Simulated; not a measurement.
# Converging the field response of a BaS (001) film, part 2 of 3

Aim: a convergence study of the equivalent conductor thickness of a BaS (001) film, with the cost of each setting.

Plane-wave DFT, PBE, built-in PAW (the session's first sound run).

So far, equivalent conductor thickness p/(ε₀AE) (Å): step 2 (run, setting first choice) 13.2; step 6 (single point, box 30.8 Å (run 2)) 14.8; step 7 (single point, box 30.8 Å (run 3)) 13.4; step 8 (single point, box 30.8 Å (run 4)) 13.3; step 9 (run, box 30.8 Å (run 3)) 13.2.

### Step 10. Single point, box 22.8 Å

The cell differs from the one that the last finished run ended in (c 30.780 → 22.780 Å).

The input, input.yaml:

```yaml
crystal:
  lattice:
    - [4.51841233, 0.0, 0.0]
    - [0.0, 4.51841233, 0.0]
    - [0.0, 0.0, 22.78]
  atoms:
    - { symbol: Ba, position: [0.5, 0.5, 0.2194907814] }
    - { symbol: S, position: [0.0, 0.0, 0.2194907814] }
    - { symbol: Ba, position: [0.0, 0.0, 0.3597453907] }
    - { symbol: S, position: [0.5, 0.5, 0.3597453907] }
    - { symbol: Ba, position: [0.5, 0.5, 0.5] }
    - { symbol: S, position: [0.0, 0.0, 0.5] }
    - { symbol: Ba, position: [0.0, 0.0, 0.6402546093] }
    - { symbol: S, position: [0.5, 0.5, 0.6402546093] }
    - { symbol: Ba, position: [0.5, 0.5, 0.7805092186] }
    - { symbol: S, position: [0.0, 0.0, 0.7805092186] }
kpoints:
  mp_grid: { grid: [6, 6, 1] }
hamiltonian:
  xc: pbe
scf:
  occupations: { method: fixed }
  convergence: { dr2_threshold: 1.0e-10 }
efield:
  axis: 3
  dipole_correction: true
  ramp_position: 0.97
  ramp_width: 0.06
  amplitude: 0.1
output:
  write_potential: true
  write_density: true
  volumetric_format: npy
```

On the command line:

```console
$ dft run input.yaml --threads 4 --pin off --max-ram 6144MiB --backend cpu --events-out ev --progress --plain --runs-dir out
```

Numbers of over 12 decimals in the logs are rounded to 6 here.

The log of the run:

```text
[...]
Crystal: 10 atoms, lattice volume = 465.078 Å³
Basis set: ecut = 420 eV, 9141 PW (Γ)
Bands: 50, of which v1, the nominal top of the filled ones, is band 40 counted from 1 (39 counted from 0)
Symmetry: 8 space group operations
k-points: 10 of 36
[...]
k-point 0: bands = [... 36 lower, 2.7902, 2.7902, 3.0399, 3.0399, 5.0305, 5.2982, 5.6542, 5.6753, ... 6 higher]
  k-point 1: bands = [... 36 lower, 2.5165, 2.5681, 2.6816, 2.7685, 5.5683, 5.8147, 5.8931, 6.1410, ... 6 higher]
  k-point 2: bands = [... 36 lower, 2.1845, 2.3048, 2.3240, 2.5737, 6.4000, 6.8049, 6.8655, 7.0499, ... 6 higher]
  k-point 9: bands = [... 36 lower, 2.5776, 2.7950, 2.7950, 2.8541, 5.2089, 5.2089, 5.8793, 5.8793, ... 6 higher]
[key lines of the parts left out:]
SCF converged after 13 iterations
Free energy (F): -34278.534720 eV
Fermi energy:    3.039914 eV
Dipole field:    D = 0.057939 V/Å  (p = 0.148914 e·Å, saw-weighted, corrected)
```

It took 5.4 s on 4 threads of Intel Xeon Platinum 8559C (Emerald Rapids), shared host; peak memory 0.96 GiB; 20 s of CPU time.

The dipole corresponds to a conductor 13.199 Å thick, -0.35 % from the first choice, at 0.66 times its CPU time.

### Step 11. Run, box 26.8 Å

The cell differs from the one that the last finished run ended in (c 22.780 → 26.780 Å).

input.yaml, the sections that differ from step 10:

```yaml
crystal:
  lattice:
    - [4.51841233, 0.0, 0.0]
    - [0.0, 4.51841233, 0.0]
    - [0.0, 0.0, 26.78]
  atoms:
    - { symbol: Ba, position: [0.5, 0.5, 0.2613890963] }
    - { symbol: S, position: [0.0, 0.0, 0.2613890963] }
    - { symbol: Ba, position: [0.0, 0.0, 0.3806945482] }
    - { symbol: S, position: [0.5, 0.5, 0.3806945482] }
    - { symbol: Ba, position: [0.5, 0.5, 0.5] }
    - { symbol: S, position: [0.0, 0.0, 0.5] }
    - { symbol: Ba, position: [0.0, 0.0, 0.6193054518] }
    - { symbol: S, position: [0.5, 0.5, 0.6193054518] }
    - { symbol: Ba, position: [0.5, 0.5, 0.7386109037] }
    - { symbol: S, position: [0.0, 0.0, 0.7386109037] }
# kpoints, hamiltonian, scf, efield, output: as in step 10
```

The log of the run:

```text
[...]
Crystal: 10 atoms, lattice volume = 546.742 Å³
Basis set: ecut = 420 eV, 10729 PW (Γ)
Bands: 50, of which v1, the nominal top of the filled ones, is band 40 counted from 1 (39 counted from 0)
Symmetry: 8 space group operations
k-points: 10 of 36
[...]
k-point 0: bands = [... 36 lower, 1.7283, 1.7283, 1.9774, 1.9774, 3.9683, 4.2359, 4.5920, 4.6454, ... 6 higher]
  k-point 1: bands = [... 36 lower, 1.4546, 1.5055, 1.6187, 1.7060, 4.5061, 4.7520, 4.8592, 5.0778, ... 6 higher]
  k-point 2: bands = [... 36 lower, 1.1220, 1.2430, 1.2615, 1.5110, 5.3539, 5.7455, 5.8030, 5.9435, ... 6 higher]
  k-point 9: bands = [... 36 lower, 1.5154, 1.7325, 1.7325, 1.7916, 4.1464, 4.1464, 4.8181, 4.8181, ... 6 higher]
[key lines of the parts left out:]
SCF converged after 13 iterations
Free energy (F): -34278.534915 eV
Fermi energy:    1.977407 eV
Dipole field:    D = 0.049452 V/Å  (p = 0.149417 e·Å, saw-weighted, corrected)
```

Run time: 6.2 s. Hardware: 4 threads; peak memory 1.1 GiB; 24 s of CPU time.

The dipole corresponds to a conductor 13.243 Å thick, -0.01 % from the first choice, at 0.77 times its CPU time.

### Step 12. Run, box 38.8 Å

The cell differs from the one that the last finished run ended in (c 26.780 → 38.780 Å).

input.yaml, the sections that differ from step 11:

```yaml
crystal:
  lattice:
    - [4.51841233, 0.0, 0.0]
    - [0.0, 4.51841233, 0.0]
    - [0.0, 0.0, 38.78]
  atoms:
    - { symbol: Ba, position: [0.5, 0.5, 0.3352243424] }
    - { symbol: S, position: [0.0, 0.0, 0.3352243424] }
    - { symbol: Ba, position: [0.0, 0.0, 0.4176121712] }
    - { symbol: S, position: [0.5, 0.5, 0.4176121712] }
    - { symbol: Ba, position: [0.5, 0.5, 0.5] }
    - { symbol: S, position: [0.0, 0.0, 0.5] }
    - { symbol: Ba, position: [0.0, 0.0, 0.5823878288] }
    - { symbol: S, position: [0.5, 0.5, 0.5823878288] }
    - { symbol: Ba, position: [0.5, 0.5, 0.6647756576] }
    - { symbol: S, position: [0.0, 0.0, 0.6647756576] }
# kpoints, hamiltonian, scf, efield, output: as in step 11
```

The log of the run:

```text
[...]
Crystal: 10 atoms, lattice volume = 791.734 Å³
Basis set: ecut = 420 eV, 15521 PW (Γ)
Bands: 50, of which v1, the nominal top of the filled ones, is band 40 counted from 1 (39 counted from 0)
Symmetry: 8 space group operations
k-points: 10 of 36
[...]
k-point 0: bands = [... 36 lower, -0.1433, -0.1433, 0.1058, 0.1058, 2.0967, 2.3643, 2.7204, 2.7645, ... 6 higher]
  k-point 1: bands = [... 36 lower, -0.4170, -0.3661, -0.2530, -0.1656, 2.6345, 2.8801, 2.9772, 3.2057, ... 6 higher]
  k-point 2: bands = [... 36 lower, -0.7495, -0.6286, -0.6101, -0.3606, 3.4736, 3.8780, 3.9314, 4.0611, ... 6 higher]
  k-point 9: bands = [... 36 lower, -0.3562, -0.1391, -0.1391, -0.0801, 2.2748, 2.2748, 2.9465, 2.9465, ... 6 higher]
[key lines of the parts left out:]
SCF converged after 13 iterations
Free energy (F): -34278.535080 eV
Fermi energy:    0.105813 eV
Dipole field:    D = 0.034155 V/Å  (p = 0.149441 e·Å, saw-weighted, corrected)
```

It took 9.2 s on 4 threads; peak memory 1.4 GiB; 35 s of CPU time.

The dipole corresponds to a conductor 13.245 Å thick, +0.00 % from the first choice, at 1.1 times its CPU time.

### Step 13. Run, box 30.8 Å (run 4)

input.yaml, the sections that differ from step 12:

```yaml
crystal:
  lattice:
    - [4.51841233, 0.0, 0.0]
    - [0.0, 4.51841233, 0.0]
    - [0.0, 0.0, 30.78]
  atoms:
    - { symbol: Ba, position: [0.5, 0.5, 0.2923976608] }
    - { symbol: S, position: [0.0, 0.0, 0.2923976608] }
    - { symbol: Ba, position: [0.0, 0.0, 0.3961988304] }
    - { symbol: S, position: [0.5, 0.5, 0.3961988304] }
    - { symbol: Ba, position: [0.5, 0.5, 0.5] }
    - { symbol: S, position: [0.0, 0.0, 0.5] }
    - { symbol: Ba, position: [0.0, 0.0, 0.6038011696] }
    - { symbol: S, position: [0.5, 0.5, 0.6038011696] }
    - { symbol: Ba, position: [0.5, 0.5, 0.7076023392] }
    - { symbol: S, position: [0.0, 0.0, 0.7076023392] }
efield:
  axis: 3
  dipole_correction: true
  ramp_position: 0.97
  ramp_width: 0.06
  amplitude: 0.005
# kpoints, hamiltonian, scf, output: as in step 12
```

The log of the run:

```text
[...]
Crystal: 10 atoms, lattice volume = 628.406 Å³
Basis set: ecut = 420 eV, 12359 PW (Γ)
Bands: 50, of which v1, the nominal top of the filled ones, is band 40 counted from 1 (39 counted from 0)
Symmetry: 8 space group operations
k-points: 10 of 36
[...]
k-point 0: bands = [... 36 lower, 1.0590, 1.0590, 1.0737, 1.0737, 3.2011, 3.4485, 3.8022, 4.0379, ... 6 higher]
  k-point 1: bands = [... 36 lower, 0.6175, 0.7839, 0.7874, 0.8011, 3.7404, 3.9665, 4.2515, 4.3079, ... 6 higher]
  k-point 2: bands = [... 36 lower, 0.3428, 0.3561, 0.5000, 0.6703, 4.7823, 4.8111, 5.0423, 5.1218, ... 6 higher]
  k-point 9: bands = [... 36 lower, 0.8028, 0.8571, 0.8571, 0.9554, 3.3699, 3.3699, 4.0317, 4.0317, ... 6 higher]
[key lines of the parts left out:]
SCF converged after 12 iterations
Free energy (F): -34278.527527 eV
Fermi energy:    1.073659 eV
Dipole field:    D = 0.002152 V/Å  (p = 0.007473 e·Å, saw-weighted, corrected)
```

The job ended after 7 s (4 threads; peak memory 1.2 GiB; 27 s of CPU time).

The dipole corresponds to a conductor 13.248 Å thick, +0.02 % from the first choice, at 0.86 times its CPU time.

### Step 14. Single point, box 30.8 Å (run 5)

Changes to input.yaml since step 13:

```diff
@@ -28,3 +28,3 @@
   ramp_width: 0.06
-  amplitude: 0.005
+  amplitude: 0.03
 output:
```

The log of the run:

```text
[...]
Crystal: 10 atoms, lattice volume = 628.406 Å³
Basis set: ecut = 420 eV, 12359 PW (Γ)
Bands: 50, of which v1, the nominal top of the filled ones, is band 40 counted from 1 (39 counted from 0)
Symmetry: 8 space group operations
k-points: 10 of 36
[...]
k-point 0: bands = [... 36 lower, 1.0286, 1.0286, 1.1041, 1.1041, 3.1994, 3.4487, 3.8026, 4.0097, ... 6 higher]
  k-point 1: bands = [... 36 lower, 0.6386, 0.7563, 0.7890, 0.8322, 3.7386, 3.9665, 4.2263, 4.2955, ... 6 higher]
  k-point 2: bands = [... 36 lower, 0.3205, 0.3874, 0.4950, 0.6763, 4.7297, 4.8588, 5.0400, 5.1233, ... 6 higher]
  k-point 9: bands = [... 36 lower, 0.7883, 0.8726, 0.8726, 0.9607, 3.3691, 3.3691, 4.0318, 4.0318, ... 6 higher]
[key lines of the parts left out:]
SCF converged after 13 iterations
Free energy (F): -34278.528181 eV
Fermi energy:    1.104093 eV
Dipole field:    D = 0.012907 V/Å  (p = 0.044823 e·Å, saw-weighted, corrected)
```

Wall time 7.3 s (4 threads); peak memory 1.2 GiB; 28 s of CPU time.

The dipole corresponds to a conductor 13.243 Å thick, -0.02 % from the first choice, at 0.90 times its CPU time.

### Step 15. Run, box 30.8 Å (run 5)

Changes to input.yaml since step 14:

```diff
@@ -28,3 +28,3 @@
   ramp_width: 0.06
-  amplitude: 0.03
+  amplitude: 0.3
 output:
```

The log of the run:

```text
[...]
Crystal: 10 atoms, lattice volume = 628.406 Å³
Basis set: ecut = 420 eV, 12359 PW (Γ)
Bands: 50, of which v1, the nominal top of the filled ones, is band 40 counted from 1 (39 counted from 0)
Symmetry: 8 space group operations
k-points: 10 of 36
[...]
k-point 0: bands = [... 36 lower, 0.9873, 1.0311, 1.4368, 1.4368, 3.0597, 3.2624, 3.4398, 3.8286, ... 6 higher]
  k-point 1: bands = [... 36 lower, 0.7303, 0.9592, 1.0341, 1.1662, 3.4588, 3.5944, 3.9536, 4.3109, ... 6 higher]
  k-point 2: bands = [... 36 lower, 0.3155, 0.4728, 0.7221, 0.9364, 3.9925, 4.8515, 4.8935, 5.0055, ... 6 higher]
  k-point 9: bands = [... 36 lower, 0.7478, 1.1779, 1.1779, 1.2119, 3.2880, 3.2880, 4.0322, 4.0322, ... 6 higher]
[key lines of the parts left out:]
SCF converged after 13 iterations
Free energy (F): -34278.594794 eV
Fermi energy:    1.436825 eV
Dipole field:    D = 0.129270 V/Å  (p = 0.448928 e·Å, saw-weighted, corrected)
```

Run time: 7.7 s. Hardware: 4 threads; peak memory 1.2 GiB; 29 s of CPU time.

The dipole corresponds to a conductor 13.263 Å thick, +0.14 % from the first choice, at 0.95 times its CPU time.

### Step 16. Run, box 30.8 Å (run 6)

Changes to input.yaml since step 15:

```diff
@@ -22,3 +22,3 @@
   occupations: { method: fixed }
-  convergence: { dr2_threshold: 1.0e-10 }
+  convergence: { dr2_threshold: 0.0001 }
 efield:
@@ -28,3 +28,3 @@
   ramp_width: 0.06
-  amplitude: 0.3
+  amplitude: 0.1
 output:
```

The log of the run:

```text
[...]
Crystal: 10 atoms, lattice volume = 628.406 Å³
Basis set: ecut = 420 eV, 12359 PW (Γ)
Bands: 50, of which v1, the nominal top of the filled ones, is band 40 counted from 1 (39 counted from 0)
Symmetry: 8 space group operations
k-points: 10 of 36
[...]
k-point 0: bands = [... 36 lower, 0.9425, 0.9425, 1.1920, 1.1920, 3.1820, 3.4499, 3.8062, 3.8537, ... 6 higher]
  k-point 1: bands = [... 36 lower, 0.6688, 0.7201, 0.8331, 0.9206, 3.7199, 3.9658, 4.0666, 4.2916, ... 6 higher]
  k-point 2: bands = [... 36 lower, 0.3363, 0.4572, 0.4761, 0.7254, 4.5619, 4.9634, 5.0168, 5.1497, ... 6 higher]
  k-point 9: bands = [... 36 lower, 0.7296, 0.9471, 0.9471, 1.0060, 3.3602, 3.3602, 4.0321, 4.0321, ... 6 higher]
[key lines of the parts left out:]
SCF converged after 8 iterations
Free energy (F): -34278.534979 eV
Fermi energy:    1.192041 eV
Dipole field:    D = 0.043095 V/Å  (p = 0.149658 e·Å, saw-weighted, corrected)
```

It took 6.7 s on 4 threads; peak memory 1.2 GiB.

The dipole corresponds to a conductor 13.265 Å thick, +0.15 % from the first choice, at 0.82 times its CPU time.

### Step 17. Run, box 30.8 Å (run 7)

Changes to input.yaml since step 16:

```diff
@@ -22,3 +22,3 @@
   occupations: { method: fixed }
-  convergence: { dr2_threshold: 0.0001 }
+  convergence: { dr2_threshold: 1.0e-06 }
 efield:
```

The log of the run:

```text
[...]
Crystal: 10 atoms, lattice volume = 628.406 Å³
Basis set: ecut = 420 eV, 12359 PW (Γ)
Bands: 50, of which v1, the nominal top of the filled ones, is band 40 counted from 1 (39 counted from 0)
Symmetry: 8 space group operations
k-points: 10 of 36
[...]
k-point 0: bands = [... 36 lower, 0.9424, 0.9424, 1.1916, 1.1916, 3.1824, 3.4500, 3.8061, 3.8538, ... 6 higher]
  k-point 1: bands = [... 36 lower, 0.6687, 0.7197, 0.8328, 0.9202, 3.7203, 3.9659, 4.0667, 4.2916, ... 6 higher]
  k-point 2: bands = [... 36 lower, 0.3363, 0.4571, 0.4756, 0.7252, 4.5620, 4.9634, 5.0172, 5.1496, ... 6 higher]
  k-point 9: bands = [... 36 lower, 0.7296, 0.9467, 0.9467, 1.0057, 3.3606, 3.3606, 4.0323, 4.0323, ... 6 higher]
[key lines of the parts left out:]
SCF converged after 9 iterations
Free energy (F): -34278.534979 eV
Fermi energy:    1.191569 eV
Dipole field:    D = 0.043039 V/Å  (p = 0.149465 e·Å, saw-weighted, corrected)
```

Wall time 6.5 s (4 threads); peak memory 1.2 GiB.

The dipole corresponds to a conductor 13.247 Å thick, +0.02 % from the first choice, at 0.81 times its CPU time.

### Step 18. Single point, box 30.8 Å (run 6)

Changes to input.yaml since step 17:

```diff
@@ -22,3 +22,3 @@
   occupations: { method: fixed }
-  convergence: { dr2_threshold: 1.0e-06 }
+  convergence: { dr2_threshold: 1.0e-08 }
 efield:
```

The log of the run:

```text
[...]
Crystal: 10 atoms, lattice volume = 628.406 Å³
Basis set: ecut = 420 eV, 12359 PW (Γ)
Bands: 50, of which v1, the nominal top of the filled ones, is band 40 counted from 1 (39 counted from 0)
Symmetry: 8 space group operations
k-points: 10 of 36
[...]
k-point 0: bands = [... 36 lower, 0.9423, 0.9423, 1.1914, 1.1914, 3.1823, 3.4499, 3.8060, 3.8540, ... 6 higher]
  k-point 1: bands = [... 36 lower, 0.6686, 0.7195, 0.8326, 0.9200, 3.7202, 3.9658, 4.0668, 4.2915, ... 6 higher]
  k-point 2: bands = [... 36 lower, 0.3361, 0.4570, 0.4755, 0.7250, 4.5621, 4.9634, 5.0171, 5.1496, ... 6 higher]
  k-point 9: bands = [... 36 lower, 0.7295, 0.9465, 0.9465, 1.0055, 3.3604, 3.3604, 4.0322, 4.0322, ... 6 higher]
[key lines of the parts left out:]
SCF converged after 11 iterations
Free energy (F): -34278.534979 eV
Fermi energy:    1.191411 eV
Dipole field:    D = 0.043028 V/Å  (p = 0.149427 e·Å, saw-weighted, corrected)
```

It took 6.9 s on 4 threads; peak memory 1.2 GiB; 26 s of CPU time.

The dipole corresponds to a conductor 13.244 Å thick, -0.00 % from the first choice, at 0.85 times its CPU time.

### Step 19. Run, box 30.8 Å (run 8)

This step: plane-wave DFT, LDA, built-in PAW.

Changes to input.yaml since step 18:

```diff
@@ -19,6 +19,6 @@
 hamiltonian:
-  xc: pbe
+  xc: lda
 scf:
   occupations: { method: fixed }
-  convergence: { dr2_threshold: 1.0e-08 }
+  convergence: { dr2_threshold: 1.0e-10 }
 efield:
```

The log of the run:

```text
[...]
Crystal: 10 atoms, lattice volume = 628.406 Å³
Basis set: ecut = 420 eV, 12359 PW (Γ)
Bands: 50, of which v1, the nominal top of the filled ones, is band 40 counted from 1 (39 counted from 0)
Symmetry: 8 space group operations
k-points: 10 of 36
[...]
k-point 0: bands = [... 36 lower, 0.6941, 0.6941, 0.9331, 0.9331, 2.7458, 3.0148, 3.3766, 3.5955, ... 6 higher]
  k-point 1: bands = [... 36 lower, 0.4133, 0.4388, 0.5704, 0.6551, 3.2968, 3.5434, 3.8272, 3.8879, ... 6 higher]
  k-point 2: bands = [... 36 lower, 0.0709, 0.1915, 0.2025, 0.4547, 4.3296, 4.6050, 4.6073, 4.7916, ... 6 higher]
  k-point 9: bands = [... 36 lower, 0.4729, 0.6801, 0.6801, 0.7506, 2.9331, 2.9331, 3.6222, 3.6222, ... 6 higher]
[key lines of the parts left out:]
SCF converged after 12 iterations
Free energy (F): -33266.010951 eV
Fermi energy:    0.933109 eV
Dipole field:    D = 0.043348 V/Å  (p = 0.150537 e·Å, saw-weighted, corrected)
```

Wall time 6.8 s (4 threads); peak memory 1.1 GiB.

The dipole corresponds to a conductor 13.342 Å thick, +0.74 % from the first choice, at 0.84 times its CPU time.

(Part 2 of 3 ends here.)

[Logs are printed without paths, hosts, clocks, repeated set-up lines and the standing remarks that a program may print on its own settings, such as how far it seeks lower states.]

[Hosts, paths, dates, database ids (printed as entryN), source tags and the programs' standing remarks are cut or masked in the printed files.]

[Maps of the electrostatic potential energy from the program leave out the sawtooth potential of an applied field or a dipole correction, so their vacuum need not be flat; planar profiles and work functions include it.]
